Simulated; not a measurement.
Records of electronic-structure calculations.

```xyz
3
Lattice="3.037 0.000 0.000 0.000 3.037 0.000 1.518 1.518 4.543" Properties=species:S:1:pos:R:3 pbc="T T T" subject="CrW2 in the C11b ordering: electron–phonon coupling and resistivity" method="DFT LDA, scalar-relativistic, plane waves, PAW" program="unnamed code" settings_of_one_run="cutoff 420 eV, 8×8×8 k-mesh, Methfessel-Paxton occupations, smearing width 0.2 eV, 12×12×12 scattering mesh, 2×2×2 q-mesh" cost="10 runs, 25 min in all on 4 threads of Intel Xeon Platinum 8375C at 2.90GHz (Ice Lake), shared host (the runs of this entry)" notes="The structure was built from a prototype and need not be the compound’s stable phase. This run has no spin polarisation, although Cr can carry a moment. The program’s warnings: phonon interpolation lacks quadrupole term. The resistivity is not converged: the component that moves most changes by 14 % between the two finest meshes at 300 K. No spin–orbit coupling, which matters for W. The structure is a hand-built model. In the run quoted no mode is imaginary at the wavevectors of the 2×2×2 mesh; wavevectors off that mesh are interpolated. Only scattering by harmonic phonons counts; impurities, grain boundaries and thermal expansion are left out. The structure was built by hand as an ordered model, and its stability against other phases was not tested." run="LDA, q 2×2×2, k 8×8×8, scattering 12×12×12" coupling_constant_lambda="0.367" log_mean_phonon_energy_omega_log="22.0 meV" states_at_the_fermi_level="0.836 states/eV/spin/cell" resistivity_at_300_k="7.92, 7.92, 7.4 μΩ cm (xx, yy, zz)" drude_plasma_energy="7.02, 7.02, 7.28 eV (xx, yy, zz)" resistivity_times_mean_free_path="7.60, 7.60, 6.72 × 10⁻¹⁶ Ω m² (xx, yy, zz)" hall_coefficient_at_300_k="16, 16, 15 (field along x, y, z) × 10⁻¹¹ m³/C" change_between_its_two_finest_scattering_meshes="λ 9 %, resistivity at 300 K 14 %" time_of_that_run="2.3 min" mean_coupling_lambda_at_the_supercell_s_wavevectors_lda_k_8x8x8_width_0p298_ev="0.554"
Cr    0.000    0.000    0.000
W     3.037    3.037    3.074
W     1.518    1.518    1.470
```

[Logs are printed without paths, hosts, clocks, repeated set-up lines and the standing remarks that a program may print on its own settings, such as how far it seeks lower states.]

[Hosts, paths, dates, database ids (printed as entryN), source tags and the programs' standing remarks are cut or masked in the printed files.]
